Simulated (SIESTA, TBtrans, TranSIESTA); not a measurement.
# Green-function transport: In chain with CO on top of one atom, part 5 of 6

Aim: the current through In chain with CO on top of one atom as the bias grows, with the potential solved under bias. The current runs along the third cell vector; the first and last atoms are layers of the leads.

SIESTA 5.4.2, TranSIESTA 5.4.2 and TBtrans 5.4.2; PBEsol, numerical atomic orbitals (DZP), PseudoDojo norm-conserving files converted to PSML; Green functions with half-infinite leads (the session's first sound run).

So far, transmission at the Fermi level: step 4 (T(E) at 0 V) 1.86; step 11 (bias 0.7 V) 0.897; step 14 (case bias reversed, bias -0.1 V) 1.87; step 15 (case bias reversed, bias -0.2 V) 1.91; step 17 (case bias reversed, bias -0.4 V) 0.892.

## 20. The electrode run with other settings

This step: PBEsol, numerical atomic orbitals (DZP), PseudoDojo norm-conserving files converted to PSML; periodic bulk run (SIESTA 5.4.2).

System of this step: principal layer of the lead. The cell holds 3 atoms: 3 In. Cell: a = 9.000 Å, b = 9.000 Å, c = 8.142 Å, α = 90.0°, β = 90.0°, γ = 90.0°. Vacuum lies along a and b. The structure's axis is c.

File ELEC.fdf:

```
SystemLabel ELEC
NumberOfAtoms 3
NumberOfSpecies 3
%block ChemicalSpeciesLabel
  1 49 In
  2 6 C
  3 8 O
%endblock ChemicalSpeciesLabel
LatticeConstant 1.0 Ang
%block LatticeVectors
  9.000000 0.000000 0.000000
  0.000000 9.000000 0.000000
  0.000000 0.000000 8.142000
%endblock LatticeVectors
AtomicCoordinatesFormat Ang
%block AtomicCoordinatesAndAtomicSpecies
  4.500000 4.500000 1.475000 1
  4.500000 4.500000 4.425000 1
  4.500000 4.500000 7.375000 1
%endblock AtomicCoordinatesAndAtomicSpecies
XC.Functional GGA
XC.Authors PBEsol
PAO.BasisSize DZP
PAO.EnergyShift 0.01 Ry
PAO.SplitNorm 0.15
Mesh.Cutoff 300 Ry
ElectronicTemperature 300 K
Spin non-polarized
MaxSCFIterations 100
SCF.MustConverge true
SCF.DM.Tolerance 0.0001
SCF.H.Tolerance 0.001 eV
SCF.Mixer.Method Pulay
SCF.Mixer.Weight 0.1
SCF.Mixer.History 10
WriteMullikenPop 1
%block kgrid.MonkhorstPack
  1 0 0 0.0
  0 1 0 0.0
  0 0 34 0.0
%endblock kgrid.MonkhorstPack
Diag.ParallelOverK true
TS.HS.Save true
TS.DE.Save true
```

On the command line:

```console
$ OMP_NUM_THREADS=1 mpirun -n 4 siesta ELEC.fdf > main.v0.lead.out
```

The log of the run:

```text
[set-up: chosen lines alone; mixer, timer, moment and ruler lines and repeats of a warning are left out throughout]
                           *  WELCOME TO SIESTA  *
reinit: Reading from file ELEC.fdf
reinit: System Label: ELEC
Semicore shell(s) with 10 electrons included in the valence for In
%block PAO.Basis                 # Define Basis set
# WARNING: This information might be incomplete!
In                    4                    # Species label, number of l-shells
 n=5   0   2                         # n, l, Nzeta
   6.106      4.453
   1.000      1.000
 n=5   1   2                         # n, l, Nzeta
   8.262      6.142
   1.000      1.000
 n=4   2   1                         # n, l, Nzeta
   3.604
   1.000
 n=5   2   1                         # n, l, Nzeta
   8.262
   1.000
C                     2                    # Species label, number of l-shells
 n=2   0   2                         # n, l, Nzeta
   4.484      3.054
   1.000      1.000
 n=2   1   2 P   1                   # n, l, Nzeta, Polarization, NzetaPol
   5.414      3.681
   1.000      1.000
O                     2                    # Species label, number of l-shells
 n=2   0   2                         # n, l, Nzeta
   3.540      2.304
   1.000      1.000
 n=2   1   2 P   1                   # n, l, Nzeta, Polarization, NzetaPol
   4.291      2.777
   1.000      1.000
%endblock PAO.Basis
siesta: System type = chain
initatomlists: Number of atoms, orbitals, and projectors:      3    54    54
redata: Spin configuration                          = none
redata: Mesh Cutoff                                 =   300.0000 Ry
redata: Max. number of SCF Iter                     =      100
Total number of electrons:    39.000000
siesta: k-grid: Number of k-points = 18
Attempting to read DM from file... Failed...
InitMesh: MESH = 96 x 96 x 90 = 829440
InitMesh: Mesh cutoff (required, used) =   300.000   314.456 Ry
[...]
iscf     Eharris(eV)        E_KS(eV)     FreeEng(eV)     dDmax    Ef(eV) dHmax(eV)
   scf:    1    -5402.812466    -5402.561762    -5402.577378  1.162200 -3.283780  4.140305
   scf:    2    -5402.791456    -5402.680102    -5402.695484  0.021281 -3.337616  3.343491
   scf:    3    -5402.988140    -5402.902407    -5402.916586  0.083485 -3.637200  0.895543
   scf:    4    -5402.840490    -5402.917091    -5402.932266  0.037907 -3.696831  0.886824
   scf:    5    -5402.879845    -5402.929033    -5402.944018  0.024733 -3.709878  0.519269
   scf:    6    -5402.952270    -5402.945212    -5402.959976  0.008590 -3.670257  0.076958
   scf:    7    -5402.945130    -5402.945390    -5402.960142  0.002260 -3.669874  0.032852
   scf:    8    -5402.945449    -5402.945435    -5402.960221  0.000480 -3.671825  0.011798
   scf:    9    -5402.945402    -5402.945420    -5402.960227  0.000202 -3.673305  0.002501
   scf:   10    -5402.945413    -5402.945417    -5402.960228  0.000075 -3.673443  0.002349
   scf:   11    -5402.945424    -5402.945421    -5402.960228  0.000036 -3.673213  0.000522
SCF Convergence by DM+H criterion
max |DM_out - DM_in|         :     0.0000355630
max |H_out - H_in|      (eV) :     0.0005221075
SCF cycle converged after 11 iterations
[...]
siesta: E_KS(eV) =            -5402.9454
[...]
Max    7.820442    constrained
[...]
siesta: Final energy (eV):
siesta:  Band Struct. =    -610.405345
siesta:       Kinetic =    3412.966551
siesta:       Hartree =    3618.048754
siesta:         Edftu =       0.000000
siesta:       Eso     =       0.000000
siesta:    Ext. field =       0.000000
siesta:         Exch. =   -1512.452571
siesta:         Corr. =    -103.591849
siesta:     Bulk bias =       0.000000
siesta:   Exch.-corr. =   -1616.044420
siesta:  Ion-electron =  -10321.924103
siesta:       Ion-ion =    -495.992203
siesta:       Ekinion =       0.000000
siesta: D3 dispersion =       0.000000
siesta:         Total =   -5402.945421
siesta:         Fermi =      -3.673213
siesta: Atomic forces (eV/Ang):
siesta:      1    0.000000    0.000000    7.816455
siesta:      2   -0.000000   -0.000000   -0.000131
siesta:      3   -0.000000    0.000000   -7.820442
siesta: ----------------------------------------
siesta:    Tot   -0.000000    0.000000   -0.004117
[...]
WARNING: BASIS_ENTHALPY and BASIS_HARRIS_ENTHALPY files are deprecated. They will be removed in future releases.
[...]
Mulliken Atomic Populations:
Atom #   charge [q] valence [e]  Species
     1    -0.044378   13.044378  In
     2     0.088758   12.911242  In
     3    -0.044380   13.044380  In
--------------------
 Total     0.000000
[...]
Job completed
Job completed
```

Elapsed: 5 s, on 4 MPI ranks of Arm Neoverse V2, shared host; peak memory 0.84 GiB.

The run finished. A setting was moved off its sound value on purpose, so it serves as a test and not as the result.

The fault put into the input: an electrode period that doesn't match its atoms (period = 8.142).

The electrode cell no longer repeats the junction's end layers, so its self-energy belongs to another crystal; the period must be that of the atoms.

## 21. The junction at zero bias, case period 8.142 Å

This step: PBEsol, numerical atomic orbitals (DZP), PseudoDojo norm-conserving files converted to PSML; open system by non-equilibrium Green functions (TranSIESTA 5.4.2).

System of this step: In chain with CO on top of one atom. The cell holds 13 atoms: 11 In, 1 C and 1 O. Cell: a = 9.000 Å, b = 9.000 Å, c = 32.450 Å, α = 90.0°, β = 90.0°, γ = 90.0°. Regions: left electrode layer, 3 atoms (3 In); scattering region, 7 atoms (5 In, 1 C and 1 O); right electrode layer, 3 atoms (3 In). Vacuum lies along a and b. The structure's axis is c.

Changed here: period 8.142 Å.

File DEV.fdf:

```
SystemLabel DEV
NumberOfAtoms 13
NumberOfSpecies 3
%block ChemicalSpeciesLabel
  1 49 In
  2 6 C
  3 8 O
%endblock ChemicalSpeciesLabel
LatticeConstant 1.0 Ang
%block LatticeVectors
  9.000000 0.000000 0.000000
  0.000000 9.000000 0.000000
  0.000000 0.000000 32.450000
%endblock LatticeVectors
AtomicCoordinatesFormat Ang
%block AtomicCoordinatesAndAtomicSpecies
  4.500000 4.500000 1.475000 1
  4.500000 4.500000 4.425000 1
  4.500000 4.500000 7.375000 1
  4.500000 4.500000 10.325000 1
  4.500000 4.500000 13.275000 1
  4.500000 4.500000 16.225000 1
  6.445700 4.500000 16.225000 2
  7.605700 4.500000 16.225000 3
  4.500000 4.500000 19.175000 1
  4.500000 4.500000 22.125000 1
  4.500000 4.500000 25.075000 1
  4.500000 4.500000 28.025000 1
  4.500000 4.500000 30.975000 1
%endblock AtomicCoordinatesAndAtomicSpecies
XC.Functional GGA
XC.Authors PBEsol
PAO.BasisSize DZP
PAO.EnergyShift 0.01 Ry
PAO.SplitNorm 0.15
Mesh.Cutoff 300 Ry
ElectronicTemperature 300 K
Spin non-polarized
MaxSCFIterations 100
SCF.MustConverge true
SCF.DM.Tolerance 0.002
SCF.H.Tolerance 0.03 eV
TS.SCF.DM.Tolerance 0.0001
TS.SCF.H.Tolerance 2.205e-04 Ry
SCF.Mixer.Method Pulay
SCF.Mixer.Weight 0.1
SCF.Mixer.History 10
WriteMullikenPop 1
%block kgrid.MonkhorstPack
  1 0 0 0.0
  0 1 0 0.0
  0 0 5 0.0
%endblock kgrid.MonkhorstPack
%block TS.Elecs
  Left
  Right
%endblock TS.Elecs
%block TS.Elec.Left
  HS ELEC.TSHS
  DM-init bulk
  chemical-potential Left
  semi-inf-direction -A3
  electrode-position 1
  bulk true
  Eta 0.0001 eV
  Out-of-core true
  tbt.Out-of-core false
%endblock TS.Elec.Left
%block TS.Elec.Right
  HS ELEC.TSHS
  DM-init bulk
  chemical-potential Right
  semi-inf-direction +A3
  electrode-position end -1
  bulk true
  Eta 0.0001 eV
  Out-of-core true
  tbt.Out-of-core false
%endblock TS.Elec.Right
%block TS.ChemPots
  Left
  Right
%endblock TS.ChemPots
%block TS.ChemPot.Left
  mu V/2
  contour.eq
    begin
      C-Left
      T-Left
    end
%endblock TS.ChemPot.Left
%block TS.Contour.C-Left
  part circle
  from -40.0 eV + V/2 to -10 kT + V/2
  points 25
  method g-legendre
%endblock TS.Contour.C-Left
%block TS.Contour.T-Left
  part tail
  from prev to inf
  points 10
  method g-fermi
%endblock TS.Contour.T-Left
%block TS.ChemPot.Right
  mu -V/2
  contour.eq
    begin
      C-Right
      T-Right
    end
%endblock TS.ChemPot.Right
%block TS.Contour.C-Right
  part circle
  from -40.0 eV - V/2 to -10 kT - V/2
  points 25
  method g-legendre
%endblock TS.Contour.C-Right
%block TS.Contour.T-Right
  part tail
  from prev to inf
  points 10
  method g-fermi
%endblock TS.Contour.T-Right
TS.Elecs.Neglect.Principal true
TS.Contours.Eq.Pole 2.5 eV
%block TS.Contours.nEq
  neq
%endblock TS.Contours.nEq
%block TS.Contour.nEq.neq
  part line
  from -|V|/2 - 5 kT to |V|/2 + 5 kT
  delta 0.02 eV
  method mid-rule
%endblock TS.Contour.nEq.neq
SaveElectrostaticPotential true
DM.UseSaveDM true
SolutionMethod transiesta
TS.Voltage 0 eV
TS.SCF.dQ.Converge false
TS.Contours.nEq.Eta 0.005 eV
```

On the command line:

```console
$ OMP_NUM_THREADS=1 mpirun -n 4 siesta DEV.fdf > main.v0.scf0.out
```

The log of the run:

```text
[set-up: chosen lines alone; mixer, timer, moment and ruler lines and repeats of a warning are left out throughout]
                           *  WELCOME TO SIESTA  *
reinit: Reading from file DEV.fdf
reinit: System Label: DEV
Semicore shell(s) with 10 electrons included in the valence for In
# WARNING: This information might be incomplete!
siesta: System type = slab
initatomlists: Number of atoms, orbitals, and projectors:     13   224   219
redata: Spin configuration                          = none
redata: Mesh Cutoff                                 =   300.0000 Ry
redata: Max. number of SCF Iter                     =      100
Total number of electrons:   153.000000
siesta: k-grid: Number of k-points = 3
ts: Voltage                                         =    0.0000 Volts
ts: Electronic temperature                          =  300.000000 K
ts: Solution method                                 =    BTD
ts:           >> Electrodes <<
ts: >> Left
ts:   Semi-infinite direction for electrode         = negative wrt. E3
ts:   Chemical shift                                =    0.000000 eV
ts:   Electronic temperature                        =  300.000000 K
ts:   Bulk H, S in electrode region                 =    T
ts: >> Right
ts:   Semi-infinite direction for electrode         = positive wrt. E3
ts:   Chemical shift                                =    0.000000 eV
ts:   Electronic temperature                        =  300.000000 K
ts:   Bulk H, S in electrode region                 =    T
ts:            >> Residual contour <<
ts:    Number of poles                              =   16
ts:          >> Equilibrium contour <<
 Left principal cell is extending out with 64 elements:
    Atom 3 connects with atom 1
    Orbital 52 connects with orbital 16
    Hamiltonian value: |H(52,124)|@R=2 =  0.253E-05 eV
    Overlap          :  S(52,124)|@R=2 =   0.00
 Right principal cell is extending out with 64 elements:
    Atom 1 connects with atom 3
    Orbital 16 connects with orbital 52
    Hamiltonian value: |H(16,214)|@R=-2 =  0.253E-05 eV
    Overlap          :  S(16,214)|@R=-2 =   0.00
Attempting to read DM, EDM from TSDE file... Failed...
Attempting to read DM from file... Failed...
transiesta: Initialization run using siesta
InitMesh: MESH = 96 x 96 x 360 = 3317760
InitMesh: Mesh cutoff (required, used) =   300.000   314.456 Ry
[...]
iscf     Eharris(eV)        E_KS(eV)     FreeEng(eV)     dDmax    Ef(eV) dHmax(eV)
   scf:    1   -20409.096509   -20415.576363   -20415.646936  1.130779 -2.947451 17.318694
   scf:    2   -20388.895309   -20415.375415   -20415.424479  0.377092 -2.969430 18.491160
   scf:    3   -20400.588185   -20418.989585   -20419.060964  0.288540 -3.133967 11.666455
   scf:    4   -20417.534581   -20423.233149   -20423.298778  0.194759 -2.971672  6.590810
   scf:    5   -20423.676454   -20423.550199   -20423.613812  0.048663 -3.028226  6.638002
   scf:    6   -20422.749474   -20423.772911   -20423.837944  0.147158 -3.330631  6.063283
   scf:    7   -20420.363625   -20423.924520   -20423.996101  0.121276 -3.400863  5.660450
   scf:    8   -20424.901960   -20424.474832   -20424.546471  0.021275 -3.389061  3.373305
   scf:    9   -20424.332249   -20424.769272   -20424.838760  0.048230 -3.391988  1.429242
   scf:   10   -20424.812816   -20424.792167   -20424.861813  0.004147 -3.392146  1.180903
   scf:   11   -20424.811137   -20424.801978   -20424.871675  0.001752 -3.391427  1.055611
   scf:   12   -20424.796615   -20424.836823   -20424.907150  0.020104 -3.382587  0.475636
[... 40 further cycles ...]
ts-scf:   37   -24815.943683   -24816.015745   -24816.015745  0.004826 -3.385200  0.148104
ts-q:         D        E1        C1        E2        C2         dQ
ts-q:    73.859    37.695     0.635    37.695     0.636 -0.164E+01
ts-scf:   38   -24815.675580   -24815.846153   -24815.846153  0.014400 -3.385200  0.077302
ts-q:    73.860    37.695     0.635    37.695     0.634 -0.164E+01
ts-scf:   39   -24815.785289   -24815.815617   -24815.815617  0.005803 -3.385200  0.048387
ts-q:    73.860    37.695     0.633    37.695     0.634 -0.164E+01
ts-scf:   40   -24815.708919   -24815.762129   -24815.762129  0.005125 -3.385200  0.030844
ts-q:    73.858    37.695     0.633    37.695     0.634 -0.165E+01
ts-scf:   41   -24815.748734   -24815.755121   -24815.755121  0.000798 -3.385200  0.025368
ts-q:    73.858    37.695     0.634    37.695     0.634 -0.165E+01
ts-scf:   42   -24815.782645   -24815.768978   -24815.768978  0.001142 -3.385200  0.016310
ts-q:    73.858    37.695     0.634    37.695     0.634 -0.165E+01
ts-scf:   43   -24815.783698   -24815.776342   -24815.776342  0.001036 -3.385200  0.011195
ts-q:    73.859    37.695     0.634    37.695     0.634 -0.165E+01
ts-scf:   44   -24815.785527   -24815.780994   -24815.780994  0.000541 -3.385200  0.006989
ts-q:    73.859    37.695     0.634    37.695     0.634 -0.165E+01
ts-scf:   45   -24815.767622   -24815.774337   -24815.774337  0.000580 -3.385200  0.003832
ts-q:    73.859    37.695     0.634    37.695     0.634 -0.165E+01
ts-scf:   46   -24815.754521   -24815.764430   -24815.764430  0.000674 -3.385200  0.001118
ts-q:    73.859    37.695     0.634    37.695     0.634 -0.165E+01
ts-scf:   47   -24815.764214   -24815.764350   -24815.764350  0.000220 -3.385200  0.001062
ts-q:    73.859    37.695     0.634    37.695     0.634 -0.165E+01
ts-scf:   48   -24815.763348   -24815.763847   -24815.763847  0.000077 -3.385200  0.000843
SCF Convergence by DM+H criterion
max |DM_out - DM_in|         :     0.0000769118
max |H_out - H_in|      (eV) :     0.0008434699
     Q(TS) - Q(dev)          :    -1.6453759230
SCF cycle converged after 48 iterations
[...]
siesta: E_KS(eV) =           -20408.0816
[...]
Max    4.321961    constrained
[...]
Max    4.321961    constrained
[...]
transiesta: Charge distribution, target =    153.00000
Total charge                  [Q]  :    151.35462
Device                        [D]  :     73.85880
Left                          [E1] :    37.69483
Left                 / device [C1] :     0.63377
Right                         [E2] :    37.69483
Right                / device [C2] :     0.63373
Other                         [O]  :      0.83867
Excess charge                [dQ]  : -1.64538E+00
[...]
siesta: Final energy (eV):
siesta:  Band Struct. =   -2393.735104
siesta:       Kinetic =   12907.143592
siesta:       Hartree =   13375.422198
siesta:         Edftu =       0.000000
siesta:       Eso     =       0.000000
siesta:    Ext. field =       0.000000
siesta:         Exch. =   -5681.106370
siesta:         Corr. =    -389.402192
siesta:     Bulk bias =       0.000000
siesta:   Exch.-corr. =   -6070.508562
siesta:  Ion-electron =  -38456.519934
siesta:       Ion-ion =   -2163.618893
siesta:       Ekinion =       0.000000
siesta: D3 dispersion =       0.000000
siesta:         Total =  -20408.081600
ts:         E-dN  =       0.000000
ts:     Band Stru =   -1142.007843
ts:       Kinetic =    6092.427437
ts:      Ion-elec =  -36049.486027
ts:         Total =  -24815.763847
siesta:         Fermi =      -3.385200
siesta: Atomic forces (eV/Ang):
siesta:      1    0.001875    0.000000    0.631440
siesta:      2   -0.002551   -0.000000    0.064069
siesta:      3   -0.018947    0.000000   -2.637468
siesta:      4    0.011255   -0.000000    1.601977
siesta:      5    0.017130   -0.000000    0.438604
siesta:      6   -4.321961    0.000000   -0.000040
siesta:      7    2.811676   -0.000000    0.000001
siesta:      8    1.486711    0.000000   -0.000002
siesta:      9    0.017129    0.000000   -0.438566
siesta:     10    0.011261    0.000000   -1.601984
siesta:     11   -0.018948   -0.000000    2.637383
siesta:     12   -0.002553   -0.000000   -0.063924
siesta:     13    0.001874   -0.000000   -0.631494
siesta: ----------------------------------------
siesta:    Tot   -0.006050    0.000000   -0.000004
[...]
WARNING: BASIS_ENTHALPY and BASIS_HARRIS_ENTHALPY files are deprecated. They will be removed in future releases.
[...]
Mulliken Atomic Populations:
Atom #   charge [q] valence [e]  Species
     1     0.181486   12.818514  In
     2     0.105895   12.894105  In
     3     0.281573   12.718427  In
     4     0.008904   12.991096  In
     5     0.252340   12.747660  In
     6    -0.101105   13.101105  In
     7    -0.160845    4.160845  C
     8     0.246936    5.753064  O
     9     0.252363   12.747637  In
    10     0.008853   12.991147  In
    11     0.281592   12.718408  In
    12     0.105898   12.894102  In
    13     0.181485   12.818515  In
--------------------
 Total     1.645376
[...]
dhscf: Vacuum level (max, mean) =    1.085742    0.704755 eV
[...]
Job completed
Job completed
```

The job ended after 63 s (4 MPI ranks; peak memory 1.4 GiB).

The run finished; it serves as a test, and its numbers are not taken as the result.

Side by side:

```tsv
quantity	this run	sound run	difference
excess charge of the open region (e)	-1.65	-0.00102	-1.65
```

One result that differs is the excess charge of the open region, -1.65 e against -0.00102 e.

(Part 5 of 6 ends here.)

[Logs are printed without paths, hosts, clocks, repeated set-up lines and the standing remarks that a program may print on its own settings, such as how far it seeks lower states.]

[Hosts, paths, dates, database ids (printed as entryN), source tags and the programs' standing remarks are cut or masked in the printed files.]

[The hand estimate by Mott's formula is printed only where it lies within 25 % of the full integral.]
